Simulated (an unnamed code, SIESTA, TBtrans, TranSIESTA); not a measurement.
# Al chain with an N atom on top of one atom: electron transport, part 2 of 4

Aim: how much does the transmission of Al chain with an N atom on top of one atom hang on the level of theory, and what does each level cost? The current runs along the third cell vector; the first and last atoms are layers of the leads.

SIESTA 5.4.2, TranSIESTA 5.4.2, TBtrans 5.4.2 and the unnamed code; PBE, numerical atomic orbitals (DZP), PseudoDojo norm-conserving files converted to PSML; other levels are named step by step (the session's first sound run).

So far. Step 2 (One principal layer of the lead): SIESTA lists orbital radii in bohr. The longest on the lead's atoms, 7.97 bohr, is 4.22 Å, so two such orbitals overlap up to 8.43 Å; the nearest atoms of layers two apart are 12.00 Å apart. The projectors of the pseudopotentials let the Hamiltonian reach a little farther than the overlap. Step 3 (The junction at zero bias, case PBE, DZP): The open region is not held to a fixed charge; it ends 0.0092 electron over neutrality, which is small.

## 4. Transmission at zero bias, case PBE, DZP

This step: PBE, numerical atomic orbitals (DZP), PseudoDojo norm-conserving files converted to PSML; open system by non-equilibrium Green functions (TBtrans 5.4.2).

With the Hamiltonian fixed, the transmission follows on an energy grid along the real axis; no further self-consistency is needed.

The input, TBT.fdf:

```
TS.Voltage 0 eV
%block TBT.k
  1 0 0 0.0
  0 1 0 0.0
  0 0 1 0.0
%endblock TBT.k
%block TBT.Contour.line
  from -2.0125 eV to 2.0125 eV
  delta 0.025 eV
  method mid-rule
%endblock TBT.Contour.line
TBT.T.Bulk true
TBT.DOS.Gf true
TBT.T.Eig 3
TBT.Elecs.Eta 0.0001 eV
TBT.DOS.A true
TBT.Current.Orb true
%include DEV.fdf
```

The run is started by

```console
$ OMP_NUM_THREADS=1 mpirun -n 2 tbtrans TBT.fdf > dzp.tbt0.out
```

Numbers of over 12 decimals in the logs are rounded to 6 here.

Output:

```text
[set-up: chosen lines alone; mixer, timer, moment and ruler lines and repeats of a warning are left out throughout]
                           *  WELCOME TO TBtrans  *
reinit: Reading from file TBT.fdf
reinit: System Label: DEV
tbt: Number of transport k-points = 1
tbt: Electronic temperature (reference)             =  300.0000 K
tbt: No applied bias
tbt:           >> Electrodes <<
tbt: >> Left
tbt:   Chemical shift                               =    0.000000 eV
tbt:   Electronic temperature                       =  300.000000 K
tbt:   Electrode self-energy imaginary Eta          =  0.1000E-03 eV
tbt: >> Right
tbt:   Chemical shift                               =    0.000000 eV
tbt:   Electronic temperature                       =  300.000000 K
tbt:   Electrode self-energy imaginary Eta          =  0.1000E-03 eV
ts:              >> TBtrans contour <<
 Left principal cell is perfect!
 Right principal cell is perfect!
Region (6): [A]-device
  [ 5 -- 10 ]
  [ 1 -- 4 ]
  [ 5 -- 9 ]
  [ 11 -- 14 ]
  [ 6 -- 10 ]
Region (2): [TRI] device region
tbt: Estimated file size of DEV.TBT.nc: 3.687 MB
[...]
Currents (ensure entire Fermi function window):
Left -> Right, V [V] / I [A]:  0.00000     V /  0.00000     A
Left -> Right, V [V] / P [W]:  0.00000     V /  0.00000     W
```

Numbers from this step:

* transmission at the Fermi level: 0.9358
* open channels of the lead: 1.998
* conductance: 0.9350 G₀
* thermopower: 3.414 μV/K

One spin; set to 0 where a lead has no channel. The transmission by energy, zero at the Fermi level:

```csv
energy (eV),transmission
-2.000,0.427
-1.800,0.300
-1.600,0.169
-1.400,0.0549
-1.200,0
-1.000,0
-0.800,0
-0.600,0
-0.400,0
-0.375,1.00
-0.200,0.997
0.000,0.936
0.200,0.842
0.400,0.768
0.600,0.745
0.800,0.832
1.000,1.13
1.200,1.21
1.400,1.25
1.600,1.29
1.800,1.35
2.000,1.43
```

Mulliken DOS an atom, one spin over height of the atomic layer and energy from the Fermi level.

log10 of the mean of each cell in states/eV. Values, 12 rows by 5 columns:
```
-0.6 -0.4 -0.7 -0.4 -0.6
-0.6 -0.3 -0.7 -0.3 -0.6
-0.5 -0.3 -0.6 -0.3 -0.5
-0.5 -0.3 -0.7 -0.3 -0.5
-0.3 -0.3 -0.8 -0.3 -0.3
-0.2 -0.3 -0.6 -0.3 -0.2
 0.0 -0.2 -0.3 -0.2  0.0
-0.3 -0.2 -0.3 -0.2 -0.3
-4.1 -4.7 -4.5 -4.7 -4.1
-1.8 -1.1 -0.4 -1.1 -1.8
-1.1 -1.2 -1.0 -1.2 -1.1
-1.0 -1.0 -0.9 -1.0 -1.0
```
Columns: height of the atomic layer (Å) from 10.8 to 20.4; rows upwards: energy from the Fermi level (eV) from -2 to 2.

One spin. Table of open channels of the lead by energy, zero at the Fermi level:

```csv
energy (eV),open channels of the lead
-2.000,1.000
-1.800,1.000
-1.600,1.000
-1.400,1.000
-1.200,2.5e-7
-1.000,1.1e-8
-0.800,3.6e-9
-0.600,3.4e-9
-0.400,2.5e-6
-0.200,2.00
0.000,2.00
0.200,2.00
0.400,2.00
0.600,2.00
0.800,2.00
1.000,3.00
1.200,3.00
1.400,3.00
1.600,3.00
1.800,3.00
2.000,3.00
```

The density of states, device has structure finer than the step of the table below, so its rows give means over 0.1 eV, whole bins alone (the curve runs from -2 to 2 eV). Peaks (eV: height): -1.20: 7.47, -0.38: 21.7.

One spin; device region. The density of states, device by energy, zero at the Fermi level; means over each step:

```csv
energy (eV),"density of states, device (states/eV)"
-1.9,0.714
-1.8,0.678
-1.7,0.628
-1.6,0.561
-1.5,0.472
-1.4,0.354
-1.3,0.152
-1.2,1.87
-1.1,6.7e-4
-1.0,3.0e-4
-0.9,2.6e-4
-0.8,2.7e-4
-0.7,3.1e-4
-0.6,4.5e-4
-0.5,0.00136
-0.4,6.50
-0.3,5.54
-0.2,4.00
-0.1,3.52
0.0,3.23
0.1,3.00
0.2,2.81
0.3,2.62
0.4,2.45
0.5,2.29
0.6,2.16
0.7,2.05
0.8,2.02
0.9,2.22
1.0,2.17
1.1,2.07
1.2,1.99
1.3,1.92
1.4,1.88
1.5,1.85
1.6,1.83
1.7,1.82
1.8,1.81
1.9,1.82
```

Table of eigenchannel transmission by energy, zero at the Fermi level:

```csv
energy (eV),channel 1,channel 2,channel 3
-2.000,0.427,1.1e-10,2.3e-14
-1.900,0.365,1.1e-10,2.3e-14
-1.800,0.300,1.1e-10,2.3e-14
-1.700,0.233,1.1e-10,2.3e-14
-1.600,0.169,1.2e-10,2.4e-14
-1.500,0.108,1.2e-10,5.3e-14
-1.400,0.0549,1.2e-10,1.7e-13
-1.300,0.0110,1.2e-10,1.2e-12
-1.200,5.3e-8,3.6e-9,1.1e-10
-1.100,8.4e-10,1.1e-10,4.8e-12
-1.000,3.9e-10,1.0e-10,2.9e-12
-0.900,2.6e-10,1.0e-10,3.4e-12
-0.800,2.2e-10,9.8e-11,1.0e-11
-0.700,2.5e-10,9.4e-11,3.3e-11
-0.600,3.9e-10,1.3e-10,8.8e-11
-0.500,1.0e-9,7.3e-10,3.0e-10
-0.400,1.3e-5,1.8e-8,3.7e-10
-0.300,0.916,0.0673,6.4e-10
-0.200,0.889,0.107,6.8e-10
-0.100,0.856,0.120,7.0e-10
0.000,0.817,0.119,7.4e-10
0.100,0.777,0.112,8.2e-10
0.200,0.741,0.101,9.6e-10
0.300,0.711,0.0894,1.2e-9
0.400,0.691,0.0773,1.6e-9
0.500,0.683,0.0654,2.4e-9
0.600,0.691,0.0538,4.1e-9
0.700,0.724,0.0429,8.8e-9
0.800,0.800,0.0325,3.0e-8
0.900,0.995,0.0230,0.00516
1.000,0.956,0.158,0.0146
1.100,0.954,0.216,0.00764
1.200,0.959,0.248,0.00259
1.300,0.965,0.267,1.2e-4
1.400,0.971,0.281,0.00103
1.500,0.976,0.290,0.00623
1.600,0.980,0.297,0.0167
1.700,0.984,0.303,0.0334
1.800,0.987,0.308,0.0571
1.900,0.990,0.312,0.0882
2.000,0.992,0.315,0.127
```

The conductance is 0.935 G0. The largest eigenchannels at the Fermi level pass 0.82 and 0.12. By hand: With G0 = 2e²/h = 77.48 µS, G = 0.935 × 77.48 µS = 72.4 µS, a resistance of 13.8 kΩ. Mott's formula S = −(π²k²T/3e) d ln T/dE has the factor 7.33 µV/K × eV at 300 K; T(−0.05 eV) = 0.9573 and T(+0.05 eV) = 0.9126 give a slope of -0.478 per eV and S ≈ 3.50 µV/K, against 3.41 from the full integral. The shot noise follows from the channels: F = ΣT(1 − T)/ΣT = 0.255 / 0.936 = 0.27.

## 5. The same cell by plane waves

This step: PBE, plane waves with PAW; transmission by layers (unnamed code).

Plane waves have no basis tied to the atoms, so this run checks the orbital bases from outside. It uses PAW potentials and a periodic cell whose end atoms stand for the leads. Level: PBE, plane waves with PAW; transmission by layers.

The input, input.yaml:

```yaml
crystal:
  lattice:
    - [9.0, 0.0, 0.0]
    - [0.0, 9.0, 0.0]
    - [0.0, 0.0, 31.2]
  atoms:
    - { symbol: Al, position: [0.5, 0.5, 0.0384615385] }
    - { symbol: Al, position: [0.5, 0.5, 0.1153846154] }
    - { symbol: Al, position: [0.5, 0.5, 0.1923076923] }
    - { symbol: Al, position: [0.5, 0.5, 0.2692307692] }
    - { symbol: Al, position: [0.5, 0.5, 0.3461538462] }
    - { symbol: Al, position: [0.5, 0.5, 0.4230769231] }
    - { symbol: Al, position: [0.5, 0.5, 0.5] }
    - { symbol: "N", position: [0.681255556, 0.5, 0.5] }
    - { symbol: Al, position: [0.5, 0.5, 0.5769230769] }
    - { symbol: Al, position: [0.5, 0.5, 0.6538461538] }
    - { symbol: Al, position: [0.5, 0.5, 0.7307692308] }
    - { symbol: Al, position: [0.5, 0.5, 0.8076923077] }
    - { symbol: Al, position: [0.5, 0.5, 0.8846153846] }
    - { symbol: Al, position: [0.5, 0.5, 0.9615384615] }
kpoints:
  mp_grid: { grid: [1, 1, 3] }
hamiltonian:
  xc: pbe
scf:
  occupations: { method: fermi_dirac, width: 0.05 }
output:
  transmission:
    leads: [[0, 1]]
    e_range: [-2.0, 2.0]
    de: 0.05
    kmesh: [1, 1]
    reduced_basis: true
  write_potential: true
  write_density: true
  volumetric_format: npy
```

The run is started by

```console
$ dft run input.yaml --threads 2 --pin off --max-ram 4096MiB --backend cpu --events-out ev --progress --plain --runs-dir out
```

Output:

```text
Engine: dft, aarch64-unknown-linux-gnu
Pseudopotentials: kind: paw
Pseudopotential: Al, paw, valence charge 3, recommended cutoff 420 eV (normal), Al.paw
Pseudopotential: N, paw, valence charge 5, recommended cutoff 420 eV (normal), N.paw
Functional definition: PBE
  parameter kappa = 0.804
  parameter beta = 0.066725
  exchange = pbe_x(kappa = kappa, mu = beta*pi^2/3)
  correlation = pbe_c(beta = beta)
Crystal: 14 atoms, lattice volume = 2527.200 Å³
Basis set: ecut = 420 eV, 49325 PW (Γ)
Bands: 36, of which v1, the nominal top of the filled ones, is band 22 counted from 1 (21 counted from 0)
Symmetry: 4 space group operations
Space group: Pmm2 (ITA 25), of the structure as read, at distance tolerance 1.4e-4 Å
k-points: 2 of 3
Non-local potential: Al, projectors of the file, l = 0: 2, l = 1: 2, l = 2: 1
Non-local potential: N, projectors of the file, l = 0: 2, l = 1: 2, l = 2: 1
PAW form: soft (Blöchl's): semilocal exchange-correlation on the pseudo side does not see the compensation charge
PAW one-centre angular grid: Al, 110 points (default); XC on 64 Gauss nodes
PAW one-centre angular grid: N, 110 points (default); XC on 64 Gauss nodes
Initial density: superposition of atomic densities (neutral atoms: chi_scale 0, normalization atom), corrected by the library's trained network
Initial wavefunctions: pseudopotential atomic-orbital guess
Functional: x = pbe(κ = 0.804, μ = 0.219515), c = pbe(β = 0.066725)
SCF iter   1: F=—  HF=-7344.298437 eV  |F-HF|=—  |Δ(HF+E_count)|=         —  Δρ=3.82e-3  dr2=3.68e-1  ethr=1.77e-3  ⟨swp⟩=7.5  Hψ=408  notcnv=0
preconditioner: auto → LDOS  [metal: Δε(μ)=0.092 eV  Ē_g=4.004 eV  σ=0.050 eV  W_gap=0.40  n_scr=92 (ndim 8)  ℏωp=4.8 eV  f_vac=0.613  D(μ)=18.18/eV (n_scr^D=66)  β→1.0]
SCF iter   2: F=—  HF=-7344.247529 eV  |F-HF|=—  |Δ(HF+E_count)|=   5.09e-2  Δρ=1.41e-3  dr2=1.00e-1  ethr=8.36e-4  ⟨swp⟩=2.0  Hψ=159  notcnv=0  defer=1
SCF iter   3: F=—  HF=-7344.256315 eV  |F-HF|=—  |Δ(HF+E_count)|=   8.79e-3  Δρ=4.19e-4  dr2=1.32e-2  ethr=2.28e-4  ⟨swp⟩=2.0  Hψ=112  notcnv=0  defer=1
SCF iter   4: F=—  HF=-7344.259654 eV  |F-HF|=—  |Δ(HF+E_count)|=   3.34e-3  Δρ=2.58e-4  dr2=3.04e-3  ethr=3.00e-5  ⟨swp⟩=2.0  Hψ=108  notcnv=0  defer=1
SCF iter   5: F=—  HF=-7344.259703 eV  |F-HF|=—  |Δ(HF+E_count)|=   4.86e-5  Δρ=8.29e-5  dr2=5.83e-4  ethr=6.92e-6  ⟨swp⟩=2.0  Hψ=75  notcnv=0  defer=1
SCF iter   6: F=—  HF=-7344.259761 eV  |F-HF|=—  |Δ(HF+E_count)|=   5.81e-5  Δρ=3.46e-5  dr2=9.98e-5  ethr=1.33e-6  ⟨swp⟩=2.0  Hψ=116  notcnv=0  defer=1
SCF iter   7: F=—  HF=-7344.259854 eV  |F-HF|=—  |Δ(HF+E_count)|=   9.36e-5  Δρ=1.53e-5  dr2=3.26e-5  ethr=2.27e-7  ⟨swp⟩=2.5  Hψ=102  notcnv=0  defer=1
SCF iter   8: F=—  HF=-7344.259854 eV  |F-HF|=—  |Δ(HF+E_count)|=   6.39e-8  Δρ=6.68e-6  dr2=6.94e-6  ethr=7.41e-8  ⟨swp⟩=1.0  Hψ=71  notcnv=0  defer=1
SCF iter   9: F=—  HF=-7344.259855 eV  |F-HF|=—  |Δ(HF+E_count)|=   3.34e-7  Δρ=2.56e-6  dr2=5.46e-7  ethr=1.58e-8  ⟨swp⟩=1.0  Hψ=71  notcnv=0  defer=1
SCF iter  10: F=—  HF=-7344.259855 eV  |F-HF|=—  |Δ(HF+E_count)|=   8.29e-8  Δρ=1.13e-6  dr2=1.96e-7  ethr=1.24e-9  ⟨swp⟩=3.0  Hψ=119  notcnv=0  defer=1
SCF iter  11: F=-7344.259855 eV  HF=-7344.259855 eV  |F-HF|=2.16e-8  |Δ(HF+E_count)|=   1.25e-8  Δρ=4.52e-7  dr2=2.84e-8  ethr=2.27e-10  ⟨swp⟩=8.5  Hψ=178  notcnv=0
SCF 1 converged in 11 iterations: F = -7344.259855 eV  dr2 = 2.84e-8
  greatest PAW one-centre occupation: 0.834 electrons in one spin orbital (limit 2), on the N atom at site 7 (counted from 0), in its partial waves of l = 0
transmission: 39 of 234 steps passed
transmission: 78 of 234 steps passed
[...]
transmission: 234 of 234 steps passed
WARN: The output density's exchange-correlation potential varies sharply where the density is thin. Do not read a vacuum level from v_tot or v_xc, or from such a field of the output density. On a cell that repeats whose density bears no net charge and no dipole along the vacuum's axis use v_es (v_loc + v_h of the components); under efield.dipole_correction with no amplitude use v_es + v_field, which holds any externa [...]
SCF converged after 11 iterations
Free energy (F): -7344.259855 eV
Harris-Foulkes:  -7344.259855 eV  (|F-HF|=2.16e-8)
Internal energy: -7344.105543 eV  (E = F + TS)
E sigma→0 (E₀):  -7344.182699 eV
Entropy (-TS):   -0.154311 eV (-11.022 meV/atom)
Fermi energy:    -3.185276 eV
--- Per-component energies (eV) ---
  E_band       = -285.457007
  E_kinetic    = 377.192432
  E_local      = -1968.082796  (includes V_loc(G=0)·N_el)
  E_nonlocal   = 195.088992
  E_hartree    = 789.419573
  E_xc         = -538.576747
  E_vxc        = -400.388643  (∫ρ·V_xc dr)
  E_paw        = -6204.201563  (= ΣΔE_a)
  E_vpaw       = -68.107829  (= ΣTr[D̂ρ^β])
  E_aug_tail   = 0.000059  (compensation charges beyond the density's cutoff)
  E_ewald      = 5.054507
  E_smearing   = -0.154311  (= −TS)
  E_closure    = -0.000000  (closes the sum)
  Σ components = -7344.259855   (vs F -7344.259855, Δ=0.00e0)
--- Band table (eV) ---
  k-point 0: bands = [... 18 lower, -3.5211, -3.4189, -3.2821, -3.2253, -3.2042, -3.0221, -2.8037, -2.6564, ... 10 higher]
  k-point 1: bands = [... 18 lower, -3.4596, -3.3988, -3.3703, -3.2427, -3.1063, -2.9782, -2.9351, -2.6643, ... 10 higher]
--- Transmission ---
  basis      : 717 plane waves across, 39 finite elements along
  points     : 1, standing for a mesh of 1 x 1
  energies   : 81 from -2.000000 to 2.000000 eV about the Fermi level, 0.050000 eV apart; the leads are filled to 0.000000 eV, and channels, transmission and decay are at 0.000000 eV
  crystal 0  : Al1, at the sites [0, 1], period 2.4000 Å, over 28.80 Å; its Hamiltonian steps by up to 25.2 meV: too much for a lead, lay more layers or, if its atoms are ordered, name the step of that order
    offset         : up to 0.0000 Å between an atom of the period and one for which it stands
    channels       : 2.000000e0 a spin
    conductance    : none, the energies end too early or step too widely for 300 K: set another output.transmission.e_range or a lower de, or, where they end at an eighth of basis.ecutwfc, a higher one
  junction   : crystal 0 to crystal 0, 0.70 to 29.50 Å
    transmission   : 1.026334e0 a spin
    error estimate : 5.691932e-5 a spin from the reduction of the transverse basis, at the most 2.756111e-4 at -0.350000 eV
    conductance    : none, the energies end too early or step too widely for 300 K: set another output.transmission.e_range or a lower de, or, where they end at an eighth of basis.ecutwfc, a higher one
```

Elapsed: 2.5 min, on 2 threads; peak memory 1.5 GiB.

In the SCF lines HF is the Harris–Foulkes energy and dr2 the Hartree energy of the density residual, in eV; the loop may stop once dr2 is under the threshold and the program's other checks hold. Hψ counts applications of the Hamiltonian.

This step gave:

```
free energy                     : -7344.2599 eV
transmission at the Fermi level : 1.026
```

One spin. Transmission against energy, zero at the Fermi level:

energy (eV), transmission and a bar:
```
   -2.000       0.50 ##########
   -1.800       0.37 #######
   -1.600       0.22 #####
   -1.400       0.09 ##
   -1.200       0.00 
   -1.000       0.00 
   -0.800       0.00 
   -0.600       0.00 
   -0.400       0.00 
   -0.200       0.92 ##################
    0.000       1.03 #####################
    0.200       0.90 ##################
    0.400       0.72 ##############
    0.600       0.65 #############
    0.800       0.71 ##############
    1.000       1.10 ######################
    1.200       1.21 ########################
    1.400       1.27 #########################
    1.600       1.32 ###########################
    1.800       1.40 ############################
    2.000       1.50 ##############################
```

One spin. Open channels of the lead against energy, zero at the Fermi level:

energy (eV), open channels of the lead and a bar:
```
   -2.000       1.00 ##########
   -1.800       1.00 ##########
   -1.600       1.00 ##########
   -1.400       1.00 ##########
   -1.200       0.00 
   -1.000       0.00 
   -0.800       0.00 
   -0.600       0.00 
   -0.400       0.00 
   -0.200       2.00 ####################
    0.000       2.00 ####################
    0.200       2.00 ####################
    0.400       2.00 ####################
    0.600       2.00 ####################
    0.800       2.00 ####################
    1.000       3.00 ##############################
    1.200       3.00 ##############################
    1.400       3.00 ##############################
    1.600       3.00 ##############################
    1.800       3.00 ##############################
    2.000       3.00 ##############################
```

The transmission at the Fermi level is 1.03.

At the Fermi level the transmission is 1.03.

## 6. Self-consistent junction, 0 V, case energy shift 0.02 Ry

This step: PBE, numerical atomic orbitals (DZP), PseudoDojo norm-conserving files converted to PSML; open system by non-equilibrium Green functions (TranSIESTA 5.4.2).

Changed here: energy shift 0.02 Ry. The energy shift sets how far the orbitals reach: a smaller one gives longer tails, which matter for tunnelling. The electrode was run again at this level first.

The input, DEV.fdf:

```
SystemLabel DEV
NumberOfAtoms 14
NumberOfSpecies 2
%block ChemicalSpeciesLabel
  1 13 Al
  2 7 N
%endblock ChemicalSpeciesLabel
LatticeConstant 1.0 Ang
%block LatticeVectors
  9.000000 0.000000 0.000000
  0.000000 9.000000 0.000000
  0.000000 0.000000 31.200000
%endblock LatticeVectors
AtomicCoordinatesFormat Ang
%block AtomicCoordinatesAndAtomicSpecies
  4.500000 4.500000 1.200000 1
  4.500000 4.500000 3.600000 1
  4.500000 4.500000 6.000000 1
  4.500000 4.500000 8.400000 1
  4.500000 4.500000 10.800000 1
  4.500000 4.500000 13.200000 1
  4.500000 4.500000 15.600000 1
  6.131300 4.500000 15.600000 2
  4.500000 4.500000 18.000000 1
  4.500000 4.500000 20.400000 1
  4.500000 4.500000 22.800000 1
  4.500000 4.500000 25.200000 1
  4.500000 4.500000 27.600000 1
  4.500000 4.500000 30.000000 1
%endblock AtomicCoordinatesAndAtomicSpecies
XC.Functional GGA
XC.Authors PBE
PAO.BasisSize DZP
PAO.EnergyShift 0.02 Ry
PAO.SplitNorm 0.15
Mesh.Cutoff 300 Ry
ElectronicTemperature 300 K
Spin non-polarized
MaxSCFIterations 200
SCF.MustConverge true
SCF.DM.Tolerance 0.002
SCF.H.Tolerance 0.03 eV
TS.SCF.DM.Tolerance 0.0001
TS.SCF.H.Tolerance 2.205e-04 Ry
SCF.Mixer.Method Pulay
SCF.Mixer.Weight 0.1
SCF.Mixer.History 10
WriteMullikenPop 1
%block kgrid.MonkhorstPack
  1 0 0 0.0
  0 1 0 0.0
  0 0 5 0.0
%endblock kgrid.MonkhorstPack
%block TS.Elecs
  Left
  Right
%endblock TS.Elecs
%block TS.Elec.Left
  HS ELEC.TSHS
  DM-init bulk
  chemical-potential Left
  semi-inf-direction -A3
  electrode-position 1
  bulk true
  Eta 0.0001 eV
  Out-of-core true
  tbt.Out-of-core false
%endblock TS.Elec.Left
%block TS.Elec.Right
  HS ELEC.TSHS
  DM-init bulk
  chemical-potential Right
  semi-inf-direction +A3
  electrode-position end -1
  bulk true
  Eta 0.0001 eV
  Out-of-core true
  tbt.Out-of-core false
%endblock TS.Elec.Right
%block TS.ChemPots
  Left
  Right
%endblock TS.ChemPots
%block TS.ChemPot.Left
  mu V/2
  contour.eq
    begin
      C-Left
      T-Left
    end
%endblock TS.ChemPot.Left
%block TS.Contour.C-Left
  part circle
  from -40.0 eV + V/2 to -10 kT + V/2
  points 25
  method g-legendre
%endblock TS.Contour.C-Left
%block TS.Contour.T-Left
  part tail
  from prev to inf
  points 10
  method g-fermi
%endblock TS.Contour.T-Left
%block TS.ChemPot.Right
  mu -V/2
  contour.eq
    begin
      C-Right
      T-Right
    end
%endblock TS.ChemPot.Right
%block TS.Contour.C-Right
  part circle
  from -40.0 eV - V/2 to -10 kT - V/2
  points 25
  method g-legendre
%endblock TS.Contour.C-Right
%block TS.Contour.T-Right
  part tail
  from prev to inf
  points 10
  method g-fermi
%endblock TS.Contour.T-Right
TS.Elecs.Neglect.Principal true
TS.Contours.Eq.Pole 2.5 eV
%block TS.Contours.nEq
  neq
%endblock TS.Contours.nEq
%block TS.Contour.nEq.neq
  part line
  from -|V|/2 - 5 kT to |V|/2 + 5 kT
  delta 0.02 eV
  method mid-rule
%endblock TS.Contour.nEq.neq
SaveElectrostaticPotential true
DM.UseSaveDM true
SolutionMethod transiesta
TS.Voltage 0 eV
TS.SCF.dQ.Converge false
TS.Contours.nEq.Eta 0.005 eV
```

The run is started by

```console
$ OMP_NUM_THREADS=1 mpirun -n 2 siesta DEV.fdf > short.scf0.out
```

Output:

```text
[...]
initatomlists: Number of atoms, orbitals, and projectors:     14   182   242
siesta: k-grid: Number of k-points = 3
ts: Voltage                                         =    0.0000 Volts
Attempting to read DM, EDM from TSDE file... Failed...
Attempting to read DM from file... Failed...
InitMesh: MESH = 96 x 96 x 360 = 3317760
[...]
iscf     Eharris(eV)        E_KS(eV)     FreeEng(eV)     dDmax    Ef(eV) dHmax(eV)
[...]
ts-scf:   10    -1320.825553    -1320.888003    -1320.888003  0.001651 -3.629451  0.004721
[...]
ts-q:    18.783    10.805     1.212    10.805     1.212  0.116E-01
ts-scf:   13    -1320.893902    -1320.894884    -1320.894884  0.000032 -3.629451  0.000139
[...]
SCF Convergence by DM+H criterion
max |DM_out - DM_in|         :     0.0000322251
max |H_out - H_in|      (eV) :     0.0001394467
     Q(TS) - Q(dev)          :     0.0116133146
SCF cycle converged after 13 iterations
Total charge                  [Q]  :     44.01161
Excess charge                [dQ]  :  1.16133E-02
siesta:         Total =   -1067.993572
siesta:         Fermi =      -3.629451
dhscf: Vacuum level (max, mean) =    1.266796    0.024504 eV
Job completed
```

The open region is not held to a fixed charge; it ends 0.012 electron over neutrality, which is small. The largest force on an atom between the electrode layers and over 3 Å from them is 5.3 eV/Å, so this geometry lies far from its minimum at this level.

[end of part 2 of 4]

[Logs are printed without paths, hosts, clocks, repeated set-up lines and the standing remarks that a program may print on its own settings, such as how far it seeks lower states.]

[Hosts, paths, dates, database ids (printed as entryN), source tags and the programs' standing remarks are cut or masked in the printed files.]

[The hand estimate by Mott's formula is printed only where it lies within 25 % of the full integral.]
